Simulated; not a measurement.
Entries from a set of simulations; values are calculated unless marked as measured.

```
BeBi3 (built on the sites of a database entry of SrBi3): phonons and vibrational
1.0
     4.73102    0.00000    0.00000
     0.00000    4.73102    0.00000
     0.00000    0.00000    4.73102
Be Bi
1 3
Direct
  0.00000 0.00000 0.00000
  0.50000 0.50000 0.00000
  0.50000 0.00000 0.50000
  0.00000 0.50000 0.50000
# method: DFT PBEsol, scalar-relativistic, plane waves, norm-conserving pseudopotentials
# program: unnamed code
# settings of one run: cutoff 1197.3 eV, 10×10×10 k-mesh, 2×2×2 q-mesh, Methfessel-Paxton occupations, smearing width 0.2 eV
# cost: 5 runs, 13 min in all on 8 threads of Arm Neoverse V2, shared host (the runs of this entry)
# notes: The structure was built from a prototype and need not be the compound’s stable phase. The program’s warnings: eigensolver not converged and vibrations at or below zero. With no gap, or one that is small against the smearing, the frequencies hang on the k mesh and the smearing, most of all near Kohn anomalies. The phonon runs are without spin polarisation, although the cell has an odd electron count. Spin-orbit coupling is left out, which can matter for the heavy elements here. A phonon run warned that its eigensolver left some bands unconverged in a pass. The starting cell was built on a prototype and not taken from a measurement, so the phase need not exist. [rest of the remark cut]
# space group after relaxation (within 0.01 Å): Pm-3m
# volume per atom: 26.5 Å³
# electronic character: no gap on this mesh
# highest optical mode at the zone centre (no LO-TO term): 87.8 cm⁻¹
# lowest optical zone-centre mode: -158 cm⁻¹
# lowest mode on the q mesh (acoustic modes at Γ apart): -158 cm⁻¹
# highest frequency on the path or at a solved wavevector: 109 cm⁻¹
# imaginary modes on the 2×2×2 q mesh: yes
```

[Logs are printed without paths, hosts, clocks, repeated set-up lines and the standing remarks that a program may print on its own settings, such as how far it seeks lower states.]

[Hosts, paths, dates, database ids (printed as entryN), source tags and the programs' standing remarks are cut or masked in the printed files.]
